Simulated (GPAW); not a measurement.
**Core-hole calculation of the Li K edge in BaLiF3 (Pm-3m)**

Aim: the near-edge shape at the Li K edge of BaLiF3 (Pm-3m), and what the core hole does to it.

Calculated with GPAW 26.7.0; X-ray absorption from dipole matrix elements to empty bands, plane-wave PAW LDA.

## Step 1: Starting point

The structure is cubic, space group Pm-3m (No. 221). The conventional cell has a = 3.989 Å, b = 3.989 Å, c = 3.989 Å, α = 90.00°, β = 90.00°, γ = 90.00°. Ba has 12 F at 2.82 Å nearest. F has 2 Li at 1.99 Å and 4 Ba at 2.82 Å nearest. Li has 6 F at 1.99 Å nearest. Farther neighbours and most contacts between anions are not listed.

As a file:

```cif
data_structure
_symmetry_space_group_name_H-M 'Pm-3m'
_symmetry_Int_Tables_number 221
_cell_length_a 3.9886
_cell_length_b 3.9886
_cell_length_c 3.9886
_cell_angle_alpha 90.000
_cell_angle_beta 90.000
_cell_angle_gamma 90.000
_cell_volume 63.45
loop_
_atom_site_label
_atom_site_type_symbol
_atom_site_symmetry_multiplicity
_atom_site_Wyckoff_symbol
_atom_site_fract_x
_atom_site_fract_y
_atom_site_fract_z
_atom_site_occupancy
Ba1 Ba 1 a 0.00000 0.00000 0.00000 1
F1 F 3 c 0.50000 0.00000 0.50000 1
Li1 Li 1 b 0.50000 0.50000 0.50000 1
```

## Step 2: Ground state of the crystal

A plain self-consistent run shows whether there is a gap, which decides the set-up of the core-hole run.

scf.py reads:

```python
import numpy as np
from ase import Atoms
from ase.parallel import parprint, paropen
from gpaw import GPAW, PW, FermiDirac, Mixer, MixerDif, setup_paths
from gpaw.test import gen
setup_paths.insert(0, '.')
gen('Li', name='nch1s', xcname='LDA', corehole=(1, 0, 0), write_xml=True)
from gpaw.mpi import world
world.barrier()

atoms = Atoms('BaF3Li',
    cell=[[3.98858164, 0, 0],
     [0, 3.98858164, 0],
     [0, 0, 3.98858164]],
    scaled_positions=[[0, 0, 0],
     [0.5, 0, 0.5],
     [0.5, 0.5, 0],
     [0, 0.5, 0.5],
     [0.5, 0.5, 0.5]],
    pbc=True)
atoms.calc = calc = GPAW(legacy_gpaw=True, mode=PW(500), xc='LDA', setups={4: 'nch1s'},
    kpts={'size': (6, 6, 6), 'gamma': True}, occupations=FermiDirac(0.05),
    charge=0, mixer=Mixer(0.1, 5, 50), maxiter=150,
    convergence={'density': 0.0001}, txt='scf.txt')
energy = atoms.get_potential_energy() + calc.get_reference_energy()
ef = calc.get_fermi_level()
out = dict(energy=energy, fermi=ef, forces=atoms.get_forces().tolist())
parprint(f'all-electron energy {energy:.4f} eV, Fermi level {ef:.4f} eV')
ev = np.array([[calc.get_eigenvalues(k, s) for k in range(len(calc.get_ibz_k_points()))] for s in range(calc.get_number_of_spins())])
out['homo'], out['lumo'], out['counts'] = ev[ev < ef].max(), ev[ev > ef].min(), sorted(set((ev < ef).sum((0, 2)).tolist()))
out['filled'] = (ev[:, 0] < ef).sum(1).tolist()
import json
with paropen('out.json', 'w') as f:
    json.dump(out, f)
```

Launch:

```console
OMP_NUM_THREADS=1 mpirun -n 4 gpaw python scf.py
```

Numbers of over 12 decimals in the logs are rounded to 6 here.

The log of the run:

```text
Input parameters:
  convergence: {density: 0.0001}
  kpts: {gamma: True,
         size: (6, 6, 6)}
  maxiter: 150
  mixer: {backend: pulay,
          beta: 0.1,
          method: separate,
          nmaxold: 5,
          weight: 50}
  mode: {ecut: 500.0,
         name: pw}
  occupations: {fixmagmom: False,
                name: fermi-dirac,
                width: 0.05}
  setups: {4: nch1s}

Initialize ...

[... PAW data sets ...]

Reference energy: -229404.258734  # eV

Spin-paired calculation

[... convergence settings ...]
Symmetries present (total): 48
  [... symmetry matrices ...]

216 k-points: 6 x 6 x 6 Monkhorst-Pack grid + [1/12,1/12,1/12]
20 k-points in the irreducible part of the Brillouin zone
       k-points in crystal coordinates                weights
   0:     0.00000000    0.00000000    0.00000000          1/216
   1:     0.16666667    0.00000000    0.00000000          6/216
   2:     0.16666667    0.16666667    0.00000000         12/216
   3:     0.16666667    0.16666667    0.16666667          8/216
   4:     0.33333333    0.00000000    0.00000000          6/216
   5:     0.33333333    0.16666667    0.00000000         24/216
   6:     0.33333333    0.16666667    0.16666667         24/216
   7:     0.33333333    0.33333333    0.00000000         12/216
   8:     0.33333333    0.33333333    0.16666667         24/216
   9:     0.33333333    0.33333333    0.33333333          8/216
          ...
  19:     0.50000000    0.50000000    0.50000000          1/216

Wave functions: Plane wave expansion
  Cutoff energy: 500.000 eV
  Number of coefficients (min, max): 1575, 1640
  Pulay-stress correction: 0.000000 eV/Ang^3 (de/decut=0.000000)
  Using FFTW library
  Wavefunction extrapolation:
    Improved wavefunction reuse through dual PAW basis

Occupation numbers: Fermi-Dirac:
  width: 0.0500  # eV

Eigensolver
   Davidson(niter=2)

Densities:
  Coarse grid: 21*21*21 grid
  Fine grid: 42*42*42 grid
  Total Charge: 0.000000

Density mixing:
  Method: separate
  Backend: pulay
  Linear mixing parameter: 0.1
  old densities: 5
  Width of damping distribution: 1.1
  Damping of long wavelength oscillations: 50

[... Hamiltonian set-up ...]
Number of atoms: 5
Number of atomic orbitals: 21
Number of bands in calculation: 21
Number of valence electrons: 32
Bands to converge: occupied

... initialized

Initializing position-dependent things.

Density initialized from atomic densities
Creating initial wave functions:
  21 bands from LCAO basis set

Positions:
   0 Ba     0.000000    0.000000    0.000000    ( 0.0000,  0.0000,  0.0000)
   1 F      1.994291    0.000000    1.994291    ( 0.0000,  0.0000,  0.0000)
   2 F      1.994291    1.994291    0.000000    ( 0.0000,  0.0000,  0.0000)
   3 F      0.000000    1.994291    1.994291    ( 0.0000,  0.0000,  0.0000)
   4 Li     1.994291    1.994291    1.994291    ( 0.0000,  0.0000,  0.0000)

Unit cell:
           periodic     x           y           z      points  spacing
  1. axis:    yes    3.988582    0.000000    0.000000    21     0.1899
  2. axis:    yes    0.000000    3.988582    0.000000    21     0.1899
  3. axis:    yes    0.000000    0.000000    3.988582    21     0.1899

  Lengths:   3.988582   3.988582   3.988582
  Angles:   90.000000  90.000000  90.000000

Effective grid spacing dv^(1/3) = 0.1899

iter:   1   -29.924829
iter:   2   -29.412570   -1.33  -1.19
iter:   3   -28.812175   -0.89  -1.28
iter:   4   -28.760464   -2.09  -1.52
iter:   5   -28.760280   -2.22  -1.90
iter:   6   -28.757220c  -2.44  -2.33
iter:   7   -28.752521c  -3.42  -2.48
iter:   8   -28.753766c  -3.29  -3.13
iter:   9   -28.752497c  -3.51  -2.80
iter:  10   -28.752470c  -5.90  -3.67
iter:  11   -28.752469c  -6.59  -4.23c
iter:  12   -28.752469c  -6.88  -4.61c
iter:  13   -28.752470c  -7.12  -4.56c
iter:  14   -28.752469c  -6.85  -4.40c
iter:  15   -28.752469c  -8.33c -5.22c

Converged after 15 iterations.

Dipole moment: (-0.000000, -0.000000, -0.000000) |e|*Ang

Energy contributions relative to reference atoms: (reference = -229404.258734)

Kinetic:        +24.679480
Potential:      -24.141783
External:        +0.000000
XC:             -29.918042
Entropy (-ST):   -0.000000
Local:           +0.627876
SIC:             +0.000000
--------------------------
Free energy:    -28.752469
Extrapolated:   -28.752469

Showing only first 2 kpts
 Kpt  Band  Eigenvalues  Occupancy
  0    14      2.84843    2.00000
  0    15      2.84850    2.00000
  0    16      9.35792    0.00000
  0    17     10.71876    0.00000

  1    14      2.76365    2.00000
  1    15      2.76372    2.00000
  1    16      9.71016    0.00000
  1    17      9.85918    0.00000

Fermi level: 5.88198

Gap: 6.509 eV
Transition (v -> c):
  (s=0, k=0, n=15, [0.00, 0.00, 0.00]) -> (s=0, k=0, n=16, [0.00, 0.00, 0.00])
No difference between direct/indirect transitions

Forces in eV/Ang:
  0 Ba    0.00000   -0.00000    0.00000
  1 F     0.00000    0.00000   -0.00000
  2 F    -0.00000   -0.00000    0.00000
  3 F     0.00000    0.00000    0.00000
  4 Li    0.00000    0.00000    0.00000
Scalar-relativistic atomic LDA calculation for Li (Lithium, Z=3)
Core hole in 1s state (1s occupation: 2.0)
300 radial gridpoints.
|------------------------------------------------|
|------------------------------------------------|
[... the atom generator's iteration count ...]

Energy contributions:
-------------------------
Kinetic:       +7.239206
XC:            -1.652020
Potential:    -12.922674
-------------------------
Total:         -7.335488

state      eigenvalue         ekin         rmax
-----------------------------------------------
1s^2.0 :    -1.878344     3.502985        0.365
2s^1.0 :    -0.105610     0.233235        3.124
2p^0.0 :    -0.041382     0.137004        3.898
-----------------------------------------------
(units: Bohr and Hartree)

Generating PAW setup
Kinetic energy of the core from tauc = 7.006868
Cutoffs:
rc(s)=2.000
rc(p)=2.000
rc(d)=2.000
rc(vbar)=1.800
rc(comp)=2.000
rc(nct)=2.000

Kinetic energy of the core states: 7.005971
Charge: 0.0
Core electrons: 2.0
Valence electrons: 1.0
Pseudo-core charge: 0.168869
Shape function alpha=2.500
Pseudo-electron charge 1.164086
state    eigenvalue         norm
--------------------------------
2s(1) :    -0.105610     0.995217
*s    :     0.894390
2p(0) :    -0.041382     0.995581
*p    :     0.958618
*d    :     0.000000
--------------------------------

Diagonalizing with gridspacing h=0.050

state   all-electron     PAW
-------------------------------
2s:      -0.105610    -0.105589
2p:      -0.041382    -0.041286
*d:                    0.026692
*f:                    0.061621
-------------------------------
all-electron energy -229433.0112 eV, Fermi level 5.8820 eV
```

It took 5.2 s on 4 MPI ranks of Arm Neoverse V2, shared host; peak memory 0.18 GiB.

The mesh shows a gap of 6.51 eV, so the hole is first treated in a charged cell, without the excited electron.

## Step 3: Spectrum without a core hole, Li atom 5

This cheap baseline ignores the attraction of the hole: it shows the absorber's empty states as they are in the ground state. The data set with a hole of occupation 0 only carries the core orbital.

The absorber has 6 F at 1.99 Å (octahedral, site symmetry m-3m).

xas.py reads:

```python
import numpy as np
from ase import Atoms
from ase.parallel import parprint, paropen
from gpaw import GPAW, PW, FermiDirac, Mixer, MixerDif, setup_paths
from gpaw.test import gen
setup_paths.insert(0, '.')
gen('Li', name='nch1s', xcname='LDA', corehole=(1, 0, 0), write_xml=True)
from gpaw.mpi import world
world.barrier()

atoms = Atoms('BaF3Li',
    cell=[[3.98858164, 0, 0],
     [0, 3.98858164, 0],
     [0, 0, 3.98858164]],
    scaled_positions=[[0, 0, 0],
     [0.5, 0, 0.5],
     [0.5, 0.5, 0],
     [0, 0.5, 0.5],
     [0.5, 0.5, 0.5]],
    pbc=True)
atoms.calc = calc = GPAW(legacy_gpaw=True, mode=PW(500), xc='LDA', setups={4: 'nch1s'},
    kpts={'size': (6, 6, 6), 'gamma': True}, occupations=FermiDirac(0.02),
    charge=0, mixer=Mixer(0.1, 5, 50), maxiter=150,
    convergence={'density': 0.0001}, txt='scf.txt')
energy = atoms.get_potential_energy() + calc.get_reference_energy()
ef = calc.get_fermi_level()
out = dict(energy=energy, fermi=ef, forces=atoms.get_forces().tolist())
parprint(f'all-electron energy {energy:.4f} eV, Fermi level {ef:.4f} eV')
ev = np.array([[calc.get_eigenvalues(k, s) for k in range(len(calc.get_ibz_k_points()))] for s in range(calc.get_number_of_spins())])
out['homo'], out['lumo'], out['counts'] = ev[ev < ef].max(), ev[ev > ef].min(), sorted(set((ev < ef).sum((0, 2)).tolist()))
out['filled'] = (ev[:, 0] < ef).sum(1).tolist()

from ase.units import Ha
from gpaw.xas import dipole_matrix_elements
nb = int(calc.get_number_of_electrons() / 2) + 41
top, nb = nb, nb + 8 + nb // 12
nscf = calc.fixed_density(kpts={'size': (6, 6, 6), 'gamma': True}, nbands=nb,
    convergence={'bands': top, 'eigenstates': 1e-5}, maxiter=60, txt='nscf.txt')
cell = atoms.cell.array
ops = [cell.T @ U.T @ np.linalg.inv(cell.T) for U in nscf.wfs.kd.symmetry.op_scc]
filled = [16]  # bands filled in the ground state, by spin
E = np.arange(-25, 34, 0.1)
fwhm = np.interp(E, [4, 25], [0.9, 3.5])
Y, X, zero, highest = 0, 0, 1e9, 1e9
for spin in range(nscf.get_number_of_spins()):
    wfs = nscf.wfs
    A = dipole_matrix_elements(wfs.setups[4])
    eps = np.zeros((wfs.kd.nibzkpts, nb))
    d = np.zeros((3, A.shape[1], wfs.kd.nibzkpts, nb), complex)
    for kpt in wfs.kpt_u:
        if kpt.s == spin and 4 in kpt.P_ani:
            eps[kpt.k] = kpt.eps_n * Ha
            d[:, :, kpt.k] = (kpt.weight * wfs.nspins / 2) ** 0.5 * np.inner(A, kpt.P_ani[4])
    world.sum(eps)
    world.sum(d)
    T = np.einsum('amkn,bmkn->abkn', d, d.conj()).real
    T = sum(np.einsum('ai,ijkn,bj->abkn', R, T, R) for R in ops) / len(ops)
    empty = np.ones_like(eps, bool) & (np.arange(nb) >= filled[spin])
    zero, highest = min(zero, eps[empty].min()), min(highest, eps[:, top - 1].min())
    lines = [(eps, T, empty)] if spin == 0 else lines + [(eps, T, empty)]
for eps, T, empty in lines:
    f = np.einsum('aakn->akn', T).reshape(3, -1)
    x = eps.ravel() - zero
    w = np.interp(x, E, fwhm) / 2.35482
    g = np.exp(-0.5 * ((E[:, None] - x) / w) ** 2) / (w * (2 * np.pi) ** 0.5)
    Y = Y + (f * empty.ravel()) @ g.T
    X = X + (f * ~empty.ravel()) @ g.T
out.update(E=E.round(2).tolist(), xas=Y.tolist(), xes=X.tolist(), zero=zero, valid=highest - zero, nk=len(eps), nb=nb)
for i in range(0, len(E), 10):
    parprint(f'{E[i]:7.2f}', *(f'{v:10.3e}' for v in Y[:, i]))
import json
with paropen('out.json', 'w') as f:
    json.dump(out, f)
```

Launch:

```console
OMP_NUM_THREADS=1 mpirun -n 4 gpaw python xas.py
```

The log of the run:

```text
Input parameters:
  convergence: {density: 0.0001}
  kpts: {gamma: True,
         size: (6, 6, 6)}
  maxiter: 150
  mixer: {backend: pulay,
          beta: 0.1,
          method: separate,
          nmaxold: 5,
          weight: 50}
  mode: {ecut: 500.0,
         name: pw}
  occupations: {fixmagmom: False,
                name: fermi-dirac,
                width: 0.02}
  setups: {4: nch1s}

Initialize ...

[...]
*p    :     0.958618
*d    :     0.000000
--------------------------------

Diagonalizing with gridspacing h=0.050

state   all-electron     PAW
-------------------------------
2s:      -0.105610    -0.105589
2p:      -0.041382    -0.041286
*d:                    0.026692
*f:                    0.061621
-------------------------------
all-electron energy -229433.0112 eV, Fermi level 5.8820 eV
[...]
32.00  1.368e-03  1.368e-03  1.368e-03
  33.00  1.322e-03  1.322e-03  1.322e-03
[key lines of the parts left out:]
Converged after 15 iterations.
Dipole moment: (-0.000000, -0.000000, -0.000000) |e|*Ang
Free energy:    -28.752469
Fermi level: 5.88198
```

The job ended after 12 s (4 MPI ranks; peak memory 0.21 GiB; 47 s of CPU time).

The Li K spectrum, Li atom 5, no core hole (energy from the lowest empty level; intensity scaled to a mean of 1 over the first 20 eV):

| E (eV) | intensity |
| --- | --- |
| -2.0 | 0.00 |
| -1.5 | 0.00 |
| -1.0 | 0.00 |
| -0.5 | 0.00 |
| 0.0 | 0.00 |
| 0.5 | 0.00 |
| 1.0 | 0.01 |
| 1.5 | 0.07 |
| 2.0 | 0.19 |
| 2.5 | 0.21 |
| 3.0 | 0.20 |
| 3.5 | 0.21 |
| 4.0 | 0.15 |
| 4.5 | 0.13 |
| 5.0 | 0.13 |
| 5.5 | 0.14 |
| 6.0 | 0.26 |
| 6.5 | 0.52 |
| 7.0 | 0.80 |
| 7.5 | 1.11 |
| 8.0 | 1.67 |
| 8.5 | 2.36 |
| 9.0 | 2.78 |
| 9.5 | 2.86 |
| 10.0 | 2.69 |
| 10.5 | 2.37 |
| 11.0 | 1.97 |
| 11.5 | 1.57 |
| 12.0 | 1.26 |
| 12.5 | 1.15 |
| 13.0 | 1.21 |
| 13.5 | 1.32 |
| 14.0 | 1.34 |
| 14.5 | 1.20 |
| 15.0 | 1.01 |
| 15.5 | 0.91 |
| 16.0 | 0.95 |
| 16.5 | 1.06 |
| 17.0 | 1.12 |
| 17.5 | 1.09 |
| 18.0 | 1.00 |
| 18.5 | 0.90 |
| 19.0 | 0.82 |
| 19.5 | 0.77 |
| 20.0 | 0.72 |
| 20.5 | 0.67 |
| 21.0 | 0.64 |
| 21.5 | 0.61 |
| 22.0 | 0.58 |
| 22.5 | 0.55 |
| 23.0 | 0.51 |
| 23.5 | 0.47 |
| 24.0 | 0.44 |
| 24.5 | 0.42 |
| 25.0 | 0.41 |
| 25.5 | 0.40 |
| 26.0 | 0.40 |
| 26.5 | 0.38 |
| 27.0 | 0.36 |
| 27.5 | 0.35 |
| 28.0 | 0.33 |
| 28.5 | 0.33 |
| 29.0 | 0.32 |
| 29.5 | 0.32 |
| 30.0 | 0.32 |
| 30.5 | 0.32 |
| 31.0 | 0.32 |

Main maxima below 24 eV (height): 2.3 eV (0.22), 9.4 eV (2.87), 13.8 eV (1.35) and 17.1 eV (1.12). A K edge sees empty p states on the absorber.

The same matrix elements for filled bands give the Li K emission of Li atom 5 (ground-state approximation; energy from the lowest empty level, largest value 1):

| E (eV) | emission |
| --- | --- |
| -24.00 | 0.00 |
| -23.25 | 0.00 |
| -22.50 | 0.00 |
| -21.75 | 0.00 |
| -21.00 | 0.00 |
| -20.25 | 0.00 |
| -19.50 | 0.00 |
| -18.75 | 0.00 |
| -18.00 | 0.00 |
| -17.25 | 0.00 |
| -16.50 | 0.00 |
| -15.75 | 0.00 |
| -15.00 | 0.01 |
| -14.25 | 0.00 |
| -13.50 | 0.00 |
| -12.75 | 0.00 |
| -12.00 | 0.00 |
| -11.25 | 0.00 |
| -10.50 | 0.00 |
| -9.75 | 0.04 |
| -9.00 | 0.62 |
| -8.25 | 0.93 |
| -7.50 | 0.56 |
| -6.75 | 0.37 |
| -6.00 | 0.04 |
| -5.25 | 0.00 |
| -4.50 | 0.00 |
| -3.75 | 0.00 |
| -3.00 | 0.00 |
| -2.25 | 0.00 |
| -1.50 | 0.00 |
| -0.75 | 0.00 |
| 0.00 | 0.00 |
| 0.75 | 0.00 |
| 1.50 | 0.00 |
| 2.25 | 0.00 |
| 3.00 | 0.00 |

Emission maxima: -8.4 eV (1.00).

## Step 4: Supercell without a hole, the energy reference

The photon energy needs a difference of total energies, so the cell and mesh of the coming hole run are first run without a hole.

Changes to scf.py since step 2:

```diff
@@ -10,14 +10,29 @@
 
-atoms = Atoms('BaF3Li',
-    cell=[[3.98858164, 0, 0],
-     [0, 3.98858164, 0],
-     [0, 0, 3.98858164]],
+atoms = Atoms('Ba4F12Li4',
+    cell=[[3.98858164, 3.98858164, 3.98858164],
+     [-3.98858164, 3.98858164, -3.98858164],
+     [-3.98858164, -3.98858164, 3.98858164]],
     scaled_positions=[[0, 0, 0],
+     [0, 0.5, 0.5],
      [0.5, 0, 0.5],
      [0.5, 0.5, 0],
-     [0, 0.5, 0.5],
-     [0.5, 0.5, 0.5]],
+     [0.25, 0.75, 0],
+     [0.25, 0.25, 0.5],
+     [0.75, 0.75, 0.5],
+     [0.75, 0.25, 0],
+     [0.25, 0, 0.75],
+     [0.25, 0.5, 0.25],
+     [0.75, 0, 0.25],
+     [0.75, 0.5, 0.75],
+     [0.5, 0.25, 0.25],
+     [0.5, 0.75, 0.75],
+     [0, 0.25, 0.75],
+     [0, 0.75, 0.25],
+     [0.5, 0, 0],
+     [0.5, 0.5, 0.5],
+     [0, 0, 0.5],
+     [0, 0.5, 0]],
     pbc=True)
-atoms.calc = calc = GPAW(legacy_gpaw=True, mode=PW(500), xc='LDA', setups={4: 'nch1s'},
-    kpts={'size': (6, 6, 6), 'gamma': True}, occupations=FermiDirac(0.05),
+atoms.calc = calc = GPAW(legacy_gpaw=True, mode=PW(500), xc='LDA', setups={16: 'nch1s'},
+    kpts={'size': (3, 3, 3), 'gamma': True}, occupations=FermiDirac(0.02),
     charge=0, mixer=Mixer(0.1, 5, 50), maxiter=150,
```

Launch:

```console
OMP_NUM_THREADS=1 mpirun -n 4 gpaw python scf.py
```

The log of the run:

```text
Input parameters:
  convergence: {density: 0.0001}
  kpts: {gamma: True,
         size: (3, 3, 3)}
  maxiter: 150
  mixer: {backend: pulay,
          beta: 0.1,
          method: separate,
          nmaxold: 5,
          weight: 50}
  mode: {ecut: 500.0,
         name: pw}
  occupations: {fixmagmom: False,
                name: fermi-dirac,
                width: 0.02}
  setups: {16: nch1s}

Initialize ...

[...]
2s(1) :    -0.105610     0.995217
*s    :     0.894390
2p(0) :    -0.041382     0.995581
*p    :     0.958618
*d    :     0.000000
--------------------------------

Diagonalizing with gridspacing h=0.050

state   all-electron     PAW
-------------------------------
2s:      -0.105610    -0.105589
2p:      -0.041382    -0.041286
*d:                    0.026692
*f:                    0.061621
-------------------------------
all-electron energy -917731.8066 eV, Fermi level 5.8837 eV
[key lines of the parts left out:]
Converged after 16 iterations.
Dipole moment: (0.000000, 0.000000, 0.000000) |e|*Ang
Free energy:   -114.771646
Fermi level: 5.88369
```

Run time: 26 s. Hardware: 4 MPI ranks; peak memory 0.28 GiB.

Reference energy: -917731.807 eV with the cores included.

(Continued in part 2 of 3.)

[Banner, clock and machine lines of the logs are left out without a mark of their own.]

[Logs are printed without paths, hosts, clocks, repeated set-up lines and the standing remarks that a program may print on its own settings, such as how far it seeks lower states.]

[Hosts, paths, dates, database ids (printed as entryN), source tags and the programs' standing remarks are cut or masked in the printed files.]

[Lists of maxima count a maximum above −3 eV only where it reaches 4 % of the highest in the window and stands out from its surroundings by 2 % of it (1.5 % where it reaches 55 %); shoulders and weaker maxima are passed over, and of the rest the first, up to two pre-edge ones and the few strongest are named.]
